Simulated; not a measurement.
# Simulated STM of Rh(111)-(2x2)-Fe surface alloy, part 2 of 4

Wanted: filled- and empty-state images of Rh(111)-(2x2)-Fe surface alloy.

Plane-wave DFT, PBE, built-in PAW (the session's first sound run).

So far, work function, upper face (eV): step 2 (relaxing the slab) 5.05.

## Step 3: Band densities for the images

This step: plane-wave DFT, PBE, built-in PAW; Tersoff-Hamann images.

In the Tersoff-Hamann model the current follows the density of the states between the Fermi level and the bias, at the tip's place. That density is a faint tail, so the mesh is dense, empty bands are added and converged tightly, and narrow windows give the spectrum.

Input file input.yaml:

```yaml
crystal:
  lattice:
    - [5.374011537, 0.0, 0.0]
    - [2.6870057685, 4.6540305113, 0.0]
    - [0.0, 0.0, 23.8817930688]
  atoms:
    - { symbol: Rh, position: [0.0, 0.0, 0.3559196739] }
    - { symbol: Rh, position: [0.0, 0.5, 0.3559196739] }
    - { symbol: Rh, position: [0.5, 0.0, 0.3559196739] }
    - { symbol: Rh, position: [0.5, 0.5, 0.3559196739] }
    - { symbol: Rh, position: [0.1666666667, 0.1666666667, 0.4477859343] }
    - { symbol: Rh, position: [0.1666666667, 0.6666666667, 0.4477859343] }
    - { symbol: Rh, position: [0.6666666667, 0.1666666667, 0.4477859343] }
    - { symbol: Rh, position: [0.6666666667, 0.6666666667, 0.4477859343] }
    - { symbol: Rh, position: [0.33410336, 0.33410336, 0.5402962245] }
    - { symbol: Rh, position: [0.33410336, 0.8317932799, 0.5402962245] }
    - { symbol: Rh, position: [0.8317932799, 0.33410336, 0.5402962245] }
    - { symbol: Rh, position: [0.8333333333, 0.8333333333, 0.5400361669] }
    - { symbol: Rh, position: [-0.0007084216, -0.0007084216, 0.6313859291] }
    - { symbol: Rh, position: [-0.0007084216, 0.5014168431, 0.6313859291] }
    - { symbol: Rh, position: [0.5014168431, -0.0007084216, 0.6313859291] }
    - { symbol: Fe, position: [0.5, 0.5, 0.6298465585], spin: 3.0 }
magnetization:
  spin_polarized: true
kpoints:
  mp_grid: { grid: [12, 12, 1] }
hamiltonian:
  xc: pbe
scf:
  occupations: { method: fermi_dirac, width: 0.05 }
  convergence: { dr2_threshold: 1.0e-09 }
  n_extra_bands: 31
efield:
  axis: 3
  dipole_correction: true
  ramp_position: 0.97
  ramp_width: 0.06
output:
  band_densities:
    - { e_range: [-0.05, 0] }
    - { e_range: [-0.4, 0] }
    - { e_range: [-1.2, 0] }
    - { e_range: [0, 0.05] }
    - { e_range: [0, 0.4] }
    - { e_range: [0, 1.2] }
    - { e_range: [-2.0, -1.8] }
    - { e_range: [-1.8, -1.6] }
    - { e_range: [-1.6, -1.4] }
    - { e_range: [-1.4, -1.2] }
    - { e_range: [-1.2, -1.0] }
    - { e_range: [-1.0, -0.8] }
    - { e_range: [-0.8, -0.6] }
    - { e_range: [-0.6, -0.4] }
    - { e_range: [-0.4, -0.2] }
    - { e_range: [-0.2, 0.0] }
    - { e_range: [0.0, 0.2] }
    - { e_range: [0.2, 0.4] }
    - { e_range: [0.4, 0.6] }
    - { e_range: [0.6, 0.8] }
    - { e_range: [0.8, 1.0] }
    - { e_range: [1.0, 1.2] }
    - { e_range: [1.2, 1.4] }
    - { e_range: [1.4, 1.6] }
    - { e_range: [1.6, 1.8] }
    - { e_range: [1.8, 2.0] }
  band_residual_tolerance: 0.0001
  dos: { projected: true, e_range: [-5, 4] }
  write_potential: true
  write_density: true
  volumetric_format: npy
```

On the command line:

```console
$ dft run input.yaml --threads 4 --pin off --max-ram 12288MiB --backend cpu --events-out ev --progress --plain --runs-dir out
```

Numbers of over 12 decimals in the logs are rounded to 6 here.

The program printed:

```text
[...]
Crystal: 16 atoms, lattice volume = 597.303 Å³
Basis set: ecut = 420 eV, 11581 PW (Γ)
Bands: 167, of which v1, the nominal top of the filled ones, is band 136 counted from 1 (135 counted from 0)
Symmetry: 6 space group operations
k-points: 19 of 144 (time reversal used)
[...]
Starting moments: Σ|m| = 3 μB on 1 of 16 sites
[...]
SCF iter   1: F=—  HF=-100524.150988 eV  |F-HF|=—  |Δ(HF+E_count)|=         —  Δρ=3.36e-2 (↑3.29e-2 ↓3.36e-2)  dr2=3.08e1  dr2_m=1.54e-1  M=3.124 μB ∫|m|=3.633 μB  β_m=1.00  ethr=3.10e-3  p=-0.000 e·Å  D=-3.39e-7 V/Å  ΔV_dip=0.00 eV  dr2_dipole=1.79e0  V_vac-E_F(+/−)=5.84/5.84 eV  ⟨swp⟩=7.9  Hψ=27201  notcnv=0  defer=82
[...]
SCF iter  19: F=-100517.590408 eV  HF=-100517.590408 eV  |F-HF|=3.49e-10  |Δ(HF+E_count)|=  3.93e-10  Δρ=2.98e-7 (↑2.97e-7 ↓2.98e-7)  dr2=5.58e-10  dr2_m=4.16e-10  M=3.312 μB ∫|m|=5.091 μB  ethr=1.00e-12  p=0.018 e·Å  D=5.48e-3 V/Å  ΔV_dip=-0.13 eV  dr2_dipole=3.55e-11  V_vac-E_F(+/−)=5.05/5.18 eV  ⟨swp⟩=16.5  Hψ=29243  notcnv=0
SCF 1 converged in 19 iterations: F = -100517.590408 eV  dr2 = 5.58e-10
[...]
NSCF: frozen V_eff on 12 k-points
efield: sawtooth ramp at fractional position 0.9700 (kept from the solve that this one continues, or follows in the run), width 0.0600; the density the first Hamiltonian is built on has a dipole p = 0.018 e·Å; the dipole correction subtracts the counter field D = 5.48e-3 V/Å, which shifts the + side's vacuum level by -0.13 eV against the − side's; the planar-averaged density in the ramp window peaks in size at 5.3e-6 e/Å³
SCF converged after 19 iterations
Magnetization: 3.3124 μB (137.1562 up, 133.8438 down)
Absolute magnetization: 5.0866 μB (∫|ρ↑−ρ↓|, with the PAW one-centre terms)
[...]
Per-site moments (μB) at R_I (Å): [(-0.076591, 1.108390), (-0.076591, 1.108390), (-0.076591, 1.108390), (-0.159814, 1.108390), (-0.129136, 1.108390), (-0.058938, 1.108390), (-0.058938, 1.108390), (-0.058938, 1.108390), (0.079518, 1.088108), (0.079518, 1.088108), (0.079518, 1.088108), (0.034519, 1.102665), (0.209244, 1.102665), (0.209244, 1.102665), (0.209244, 1.102665), (3.129992, 1.088108)]
Free energy (F): -100517.590408 eV
[...]
Internal energy: -100517.385021 eV  (E = F + TS)
E sigma→0 (E₀):  -100517.487714 eV
Entropy (-TS):   -0.205387 eV (-12.837 meV/atom)
Fermi energy:    4.867599 eV
Dipole field:    D = 0.005482 V/Å  (p = 0.018095 e·Å, saw-weighted, corrected)
Work function:   Φ+ = 5.0460 eV   Φ− = 5.1769 eV
[...]
--- Band table (eV; the first three rows and the last of 38) ---
  k-point 0 ↑: bands = [... 132 lower, 5.1451, 5.2298, 5.2298, 5.2547, 5.3364, 5.3364, 5.4970, 5.5045, ... 27 higher]
  k-point 1 ↑: bands = [... 132 lower, 5.1219, 5.1496, 5.2166, 5.2244, 5.3243, 5.3309, 5.3610, 5.3715, ... 27 higher]
  k-point 2 ↑: bands = [... 132 lower, 4.9685, 4.9923, 5.0539, 5.1307, 5.1981, 5.2045, 5.2522, 5.2991, ... 27 higher]
  k-point 18 ↓: bands = [... 132 lower, 4.7018, 4.7314, 4.7490, 4.8298, 4.8826, 4.9042, 5.0771, 5.0915, ... 27 higher]
--- Band densities, each state counted as filled ---
  window                                       electrons  max residual (eV)  cut levels
  e_range: [-0.05, 0]                1.034722 + 0.604167             2.2e-6           0
  e_range: [-0.4, 0]                 4.916667 + 4.930556             2.2e-6           0
  e_range: [-1.2, 0]               15.194444 + 14.722222             2.2e-6           0
  e_range: [0, 0.05]                 0.618056 + 0.423611             2.1e-6           0
  e_range: [0, 0.4]                  5.798611 + 5.618056             6.4e-6           0
  e_range: [0, 1.2]                11.618056 + 14.631944             3.3e-5           0
  e_range: [-2, -1.8]                2.326389 + 2.284722             1.6e-6           0
  e_range: [-1.8, -1.6]              2.263889 + 2.312500             1.7e-6           0
  e_range: [-1.6, -1.4]              3.034722 + 3.395833             2.0e-6           0
  e_range: [-1.4, -1.2]              2.131944 + 2.131944             1.5e-6           0
  e_range: [-1.2, -1]                2.083333 + 1.944444             1.8e-6           0
  e_range: [-1, -0.8]                2.548611 + 2.347222             1.8e-6           0
  e_range: [-0.8, -0.6]              2.972222 + 2.909722             1.6e-6           0
  e_range: [-0.6, -0.4]              2.673611 + 2.590278             1.6e-6           0
  e_range: [-0.4, -0.2]              2.097222 + 2.354167             2.1e-6           0
  e_range: [-0.2, 0]                 2.819444 + 2.576389             2.2e-6           0
  e_range: [0, 0.2]                  2.472222 + 2.736111             6.1e-6           0
  e_range: [0.2, 0.4]                3.326389 + 2.881944             6.4e-6           0
  e_range: [0.4, 0.6]                2.409722 + 2.604167             2.2e-5           0
  e_range: [0.6, 0.8]                2.131944 + 2.854167             2.5e-5           0
  e_range: [0.8, 1]                  1.041667 + 2.576389             2.4e-5           0
  e_range: [1, 1.2]                  0.236111 + 0.979167             3.3e-5           0
  e_range: [1.2, 1.4]                0.541667 + 0.465278             4.1e-5           0
  e_range: [1.4, 1.6]                0.416667 + 0.638889             3.3e-5           0
  e_range: [1.6, 1.8]                0.687500 + 0.513889             3.2e-5           0
  e_range: [1.8, 2]                  0.333333 + 0.590278             3.1e-5           0
```

Run time: 7.5 min. Hardware: 4 threads of Arm Neoverse V1, shared host; peak memory 4.7 GiB.

Reading the cycles: dr2 is the Hartree energy of the density residual (eV), the measure of convergence; HF is the Harris–Foulkes estimate of the energy, which meets the free energy F at convergence.

This step gave:

```yaml
energy_at_zero_smearing: -100517.4877 eV
total_moment: 3.312 μB
work_function_upper_face: 5.046 eV
work_function_lower_face: 5.177 eV
dipole_along_the_normal: 0.01809 e·Å
decay_constant_at_minus_0p05_v: 1.202 Å⁻¹
decay_constant_at_minus_0p4_v: 1.209 Å⁻¹
decay_constant_at_minus_1p2_v: 1.241 Å⁻¹
decay_constant_at_plus_0p05_v: 1.136 Å⁻¹
decay_constant_at_plus_0p4_v: 1.161 Å⁻¹
decay_constant_at_plus_1p2_v: 1.105 Å⁻¹
step_between_the_vacuum_levels: -0.1309 eV
```

Tip height over the top atom over a1 and a2. Constant current at the density 6.169e-04 e/Å^3, sample bias +1.2 V.

Values in Å, 12 rows by 16 columns, each cell a mean:
```
3.047 3.049 3.033 3.009 2.990 2.989 3.007 3.032 3.050 3.047 3.028 3.001 2.979 2.978 2.998 3.026
3.015 3.026 3.021 3.006 2.987 2.978 2.983 3.001 3.020 3.026 3.018 2.998 2.977 2.966 2.973 2.992
2.986 2.991 2.992 2.988 2.979 2.971 2.969 2.973 2.983 2.990 2.992 2.988 2.981 2.976 2.975 2.978
2.997 2.989 2.981 2.975 2.973 2.972 2.973 2.973 2.973 2.974 2.975 2.980 2.988 2.996 3.003 3.003
3.038 3.021 2.999 2.980 2.972 2.974 2.980 2.984 2.982 2.976 2.972 2.975 2.989 3.011 3.032 3.042
3.059 3.047 3.023 2.996 2.978 2.973 2.979 2.987 2.990 2.985 2.976 2.974 2.983 3.006 3.033 3.053
3.049 3.048 3.033 3.009 2.985 2.972 2.972 2.980 2.985 2.985 2.980 2.973 2.972 2.984 3.008 3.032
3.018 3.025 3.019 3.005 2.988 2.975 2.970 2.971 2.976 2.977 2.976 2.972 2.969 2.973 2.985 3.002
2.990 2.991 2.990 2.989 2.988 2.987 2.986 2.983 2.978 2.973 2.971 2.973 2.978 2.983 2.987 2.989
3.001 2.988 2.979 2.978 2.988 3.001 3.010 3.012 3.001 2.987 2.976 2.976 2.987 3.001 3.011 3.011
3.040 3.020 2.996 2.983 2.989 3.010 3.033 3.046 3.041 3.022 2.999 2.985 2.991 3.011 3.034 3.046
3.060 3.046 3.021 2.997 2.990 3.005 3.031 3.054 3.059 3.045 3.019 2.994 2.987 3.002 3.030 3.053
```
Columns: a1 from 0 to 0.944; rows upwards: a2 from 0 to 0.944.

Tip height over the top atom over a1 and a2. Constant current at the density 3.335e-05 e/Å^3, sample bias -0.05 V.

Values in Å, 12 rows by 16 columns, each cell a mean:
```
3.13 3.09 3.03 2.97 2.93 2.93 2.97 3.03 3.09 3.13 3.15 3.17 3.18 3.18 3.17 3.16
3.14 3.10 3.05 2.99 2.93 2.90 2.92 2.97 3.04 3.09 3.14 3.16 3.18 3.19 3.18 3.17
3.15 3.11 3.05 2.99 2.91 2.85 2.83 2.86 2.93 3.01 3.07 3.12 3.16 3.18 3.18 3.17
3.15 3.11 3.05 2.98 2.90 2.81 2.76 2.76 2.82 2.90 2.99 3.06 3.11 3.15 3.17 3.17
3.14 3.11 3.05 2.98 2.89 2.79 2.69 2.64 2.66 2.75 2.85 2.95 3.03 3.09 3.13 3.14
3.11 3.09 3.05 2.99 2.90 2.80 2.70 2.60 2.58 2.64 2.74 2.85 2.94 3.01 3.07 3.10
3.05 3.04 3.02 2.98 2.92 2.85 2.77 2.68 2.62 2.63 2.68 2.76 2.85 2.92 2.98 3.02
2.98 2.99 2.98 2.96 2.93 2.89 2.84 2.79 2.74 2.73 2.74 2.78 2.83 2.88 2.92 2.96
2.93 2.92 2.92 2.92 2.92 2.93 2.92 2.91 2.90 2.88 2.88 2.89 2.90 2.92 2.93 2.93
2.95 2.92 2.90 2.90 2.92 2.95 2.97 2.99 2.99 2.99 2.99 2.99 2.99 3.00 2.99 2.98
3.02 2.98 2.93 2.91 2.92 2.96 3.01 3.05 3.07 3.09 3.09 3.09 3.09 3.09 3.08 3.06
3.08 3.04 2.98 2.94 2.93 2.95 3.00 3.06 3.10 3.12 3.14 3.14 3.14 3.14 3.13 3.12
```
Columns: a1 from 0 to 0.944; rows upwards: a2 from 0 to 0.944.

Tip height over the top atom over a1 and a2. Constant current at the density 1.509e-06 e/Å^3, sample bias -0.4 V, tip polarisation 0.4 along the up spin.

Ten even steps from '0' (4.90 Å) to '9' (5.06 Å):
```
877665667789999999
887655556788999999
987654445678999999
987654334567899999
987643323346789999
987643211234678999
887643210123467889
887643200002346788
877653210001235677
777654310000134567
777654321101123456
666665433222233456
666665544333334455
666666655544445556
666666666666666666
766666677777777777
776666677788888887
877666677888999988
```
Columns: a1 from 0 to 0.944; rows upwards: a2 from 0 to 0.944.

Tip height over the top atom over a1 and a2. Constant current at the density 3.532e-06 e/Å^3, sample bias -1.2 V, tip polarisation 0.4 along the up spin.

Ten even steps from '0' (4.93 Å) to '9' (5.03 Å):
```
988777778899999999
987766667789999999
987665556678999999
987654444567899999
987653323356789999
987543211234578999
987643210123467899
987653200002356789
887653210001235678
888764310000134678
888765421101124567
888876543222234567
788877654333334567
788887766554455667
888888877666566677
888888888777777778
888888888888888888
888877888899999999
```
Columns: a1 from 0 to 0.944; rows upwards: a2 from 0 to 0.944.

Density over a1 and a2. Constant height 5 Å over the top atom, sample bias -0.4 V, tip polarisation 0.4 along the up spin.

Values in units of 1e-6 e/Å³, 12 rows by 16 columns, each cell a mean:
```
1.7 1.6 1.6 1.5 1.5 1.5 1.5 1.6 1.6 1.7 1.7 1.7 1.7 1.7 1.7 1.7
1.7 1.6 1.6 1.5 1.5 1.4 1.4 1.5 1.5 1.6 1.7 1.7 1.7 1.8 1.8 1.7
1.7 1.6 1.6 1.5 1.4 1.4 1.4 1.4 1.4 1.5 1.6 1.6 1.7 1.7 1.8 1.7
1.7 1.6 1.6 1.5 1.4 1.3 1.3 1.3 1.3 1.4 1.5 1.6 1.6 1.7 1.7 1.7
1.7 1.6 1.6 1.5 1.4 1.3 1.2 1.2 1.2 1.3 1.3 1.4 1.5 1.6 1.7 1.7
1.6 1.6 1.6 1.5 1.4 1.3 1.2 1.2 1.2 1.2 1.3 1.3 1.4 1.5 1.6 1.6
1.6 1.6 1.6 1.5 1.4 1.4 1.3 1.2 1.2 1.2 1.2 1.3 1.4 1.4 1.5 1.6
1.5 1.5 1.5 1.5 1.5 1.4 1.4 1.3 1.3 1.3 1.3 1.3 1.3 1.4 1.5 1.5
1.5 1.5 1.5 1.5 1.5 1.5 1.5 1.4 1.4 1.4 1.4 1.4 1.4 1.4 1.5 1.5
1.5 1.5 1.5 1.5 1.5 1.5 1.5 1.5 1.5 1.5 1.5 1.5 1.5 1.5 1.5 1.5
1.6 1.5 1.5 1.5 1.5 1.5 1.6 1.6 1.6 1.6 1.6 1.6 1.6 1.6 1.6 1.6
1.6 1.6 1.5 1.5 1.5 1.5 1.6 1.6 1.6 1.7 1.7 1.7 1.7 1.7 1.7 1.6
```
Columns: a1 from 0 to 0.944; rows upwards: a2 from 0 to 0.944.

The local density of states 4 A over the top atom by energy, zero at the Fermi level; values in e/(Å³ eV):

```tsv
energy (eV)	mean over the cell	over Fe (atom 16)	over Rh (atom 13)
-1.90	8.8e-6	1.2e-5	7.3e-6
-1.70	1.1e-5	1.1e-5	1.1e-5
-1.50	1.8e-5	1.6e-5	1.8e-5
-1.30	1.5e-5	1.4e-5	1.4e-5
-1.10	1.8e-5	1.9e-5	1.7e-5
-0.90	3.2e-5	2.8e-5	3.3e-5
-0.70	5.0e-5	3.8e-5	5.4e-5
-0.50	3.7e-5	3.0e-5	4.1e-5
-0.30	4.8e-5	3.7e-5	5.2e-5
-0.10	5.2e-5	3.1e-5	6.0e-5
-0.03	6.2e-5	3.4e-5	7.3e-5
0.03	7.5e-5	6.4e-5	8.0e-5
0.10	6.2e-5	4.9e-5	6.9e-5
0.30	5.0e-5	3.7e-5	5.6e-5
0.50	4.8e-5	4.9e-5	5.0e-5
0.70	5.9e-5	5.7e-5	6.2e-5
0.90	7.9e-5	8.3e-5	8.1e-5
1.10	5.0e-5	5.9e-5	4.8e-5
1.30	8.6e-5	8.1e-5	8.8e-5
1.50	1.2e-4	1.2e-4	1.3e-4
1.70	8.9e-5	7.8e-5	9.4e-5
1.90	1.6e-4	1.6e-4	1.6e-4
```

Table of spin polarisation of the vacuum states at 4 A by energy, zero at the Fermi level:

```tsv
energy (eV)	mean over the cell	over Fe (atom 16)	over Rh (atom 13)
-1.90	0.297	0.619	0.161
-1.70	0.122	0.421	0.0379
-1.50	0.184	0.286	0.170
-1.30	-0.0419	0.146	-0.0855
-1.10	0.0133	0.258	-0.0627
-0.90	-0.206	-0.216	-0.195
-0.70	-0.0988	-0.163	-0.0713
-0.50	-0.0987	-0.153	-0.0711
-0.30	-0.0759	-0.0201	-0.0822
-0.10	-0.466	-0.532	-0.436
-0.03	-0.194	-0.272	-0.167
0.03	0.327	0.330	0.321
0.10	-0.204	-0.174	-0.201
0.30	0.0257	0.0837	4.3e-6
0.50	0.0532	-9.9e-4	0.0620
0.70	-0.106	-0.216	-0.0829
0.90	0.509	0.356	0.532
1.10	-0.791	-0.859	-0.763
1.30	0.864	0.830	0.874
1.50	-0.382	-0.425	-0.372
1.70	0.305	0.220	0.338
1.90	-0.0148	-0.0199	-0.0178
```

States from 0 to 0.05 eV. Planar mean of the window's density against height over the top atom:

```tsv
height over the top atom (Å)	planar mean of the window's density (e/Å³)
1.50	7.6e-4
1.75	4.7e-4
2.00	2.9e-4
2.25	1.7e-4
2.50	1.0e-4
2.75	6.0e-5
3.00	3.5e-5
3.25	2.0e-5
3.50	1.2e-5
3.75	6.6e-6
4.00	3.7e-6
4.25	2.1e-6
4.50	1.2e-6
4.75	6.6e-7
5.00	3.7e-7
5.25	2.1e-7
5.50	1.1e-7
5.75	6.4e-8
6.00	3.5e-8
6.25	2.0e-8
6.50	1.1e-8
6.75	6.1e-9
7.00	3.4e-9
```

Projected DOS per atom over height of the atomic layer and energy from the Fermi level. Layers: Rh4 Rh4 Rh4 FeRh3 from below.

Ten even steps from '0' (0.17 states/eV) to '9' (2.40 states/eV), each cell a mean:
```
0000
0000
0000
0000
0000
0000
0001
3236
6776
7656
7447
8557
6345
7558
7437
9668
8889
4556
3454
4455
5554
5773
```
Columns: height of the atomic layer (Å) from 8.5 to 15.1; rows upwards: energy from the Fermi level (eV) from -4.97 to 3.92.

Site moment by atom:

```tsv
atom	site moment (μB)
Rh1	-0.08
Rh2	-0.08
Rh3	-0.08
Rh4	-0.16
Rh5	-0.13
Rh6	-0.06
Rh7	-0.06
Rh8	-0.06
Rh9	0.08
Rh10	0.08
Rh11	0.08
Rh12	0.03
Rh13	0.21
Rh14	0.21
Rh15	0.21
Fe16	3.13
```

Spin density in the ca plane at fractional y = 0.500, with atoms of Rh and Fe within 0.2 Å of it.

Ten even steps from '0' (-0.1 e/Å³) to '9' (5.5 e/Å³), each cell a mean:
```
00000000000000000000000000000000000000000000
00000000000000000000000000000000000000000000
00000000000000000000000000000000000000000000
00000000000000000000000000000000000000000000
00000000000000000000000000000000000000000000
00000000000000000000000023100000000000000000
00000000000000000000000169400000000000000000
00000000000000000000000146300000000000000000
00000000000000000000000011000000000000000000
00000000000000000000000000000000000000000000
00000000000000000000000000000000000000000000
00000000000000000000000000000000000000000000
00000000000000000000000000000000000000000000
00000000000000000000000000000000000000000000
```
Columns run along c (16.0 Å, from fractional 0.25 to 0.92 of the cell), rows up along a (5.4 Å). Atoms in or near the plane, at fractional coordinates: Rh at (0.36, 0.00), Rh at (0.36, 0.50), Rh at (0.63, 0.00), Fe at (0.63, 0.50).

Band density in the ca plane at fractional y = 0.500, with atoms of Rh and Fe within 0.2 Å of it.

Ten steps, logarithmic in the rise over the least value, from '0' (0.00 Å⁻³) to '9' (0.11 Å⁻³), each cell a mean:
```
00124688852011100111102678764210000000000000
00123566531123211233311466643110000000000000
00012233211344321345421233322100000000000000
00011222211355421345431112221100000000000000
00123455531244321233321233321000000000000000
00135787852122210122112467631000000000000000
00135899973011100011112589731000000000000000
00135798862011100111112489731000000000000000
00124666641133211233222355421000000000000000
00012333321344421244431122221000000000000000
00011222211355421345531122221100000000000000
00012444421234311244321245432100000000000000
00124677751112110122202577653210000000000000
00124788862001100011103688864210000000000000
```
Columns run along c (16.0 Å, from fractional 0.25 to 0.92 of the cell), rows up along a (5.4 Å). Atoms in or near the plane, at fractional coordinates: Rh at (0.36, 0.00), Rh at (0.36, 0.50), Rh at (0.63, 0.00), Fe at (0.63, 0.50).

Band density in the ca plane at fractional y = 0.500, with atoms of Rh and Fe within 0.2 Å of it.

Ten steps, logarithmic in the rise over the least value, from '0' (0.00 Å⁻³) to '9' (0.71 Å⁻³), each cell a mean:
```
00124788852011100111103678764210000000000000
00123566531123211233211466643110000000000000
00012233211244321345421233322100000000000000
00011222211355421345431112221100000000000000
00113455431244321233321233321000000000000000
00124677752122210122112467631000000000000000
00135799963011100011112589731000000000000000
00135788862011100111112489731000000000000000
00123566641123211233222355421000000000000000
00012333311344421344431122221000000000000000
00011222111355421345431122221100000000000000
00012344421234321234321245432100000000000000
00124677752112210122102577653210000000000000
00125788862001100011003788864210000000000000
```
Columns run along c (16.0 Å, from fractional 0.25 to 0.92 of the cell), rows up along a (5.4 Å). Atoms in or near the plane, at fractional coordinates: Rh at (0.36, 0.00), Rh at (0.36, 0.50), Rh at (0.63, 0.00), Fe at (0.63, 0.50).

By hand: a state at energy E under a flat barrier decays with κ = 0.512 √(barrier in eV) Å⁻¹. For the window at +0.05 V the mean barrier is 5.05 − (+0.03) = 5.02 eV, so κ = 1.15 Å⁻¹ for states at the zone centre; the fit gives 1.14 Å⁻¹. The two agree.

Over the biases and setpoints the corrugation runs from 0.027 to 0.63 Å.

(Continued in part 3 of 4.)

[Logs are printed without paths, hosts, clocks, repeated set-up lines and the standing remarks that a program may print on its own settings, such as how far it seeks lower states.]

[Hosts, paths, dates, database ids (printed as entryN), source tags and the programs' standing remarks are cut or masked in the printed files.]
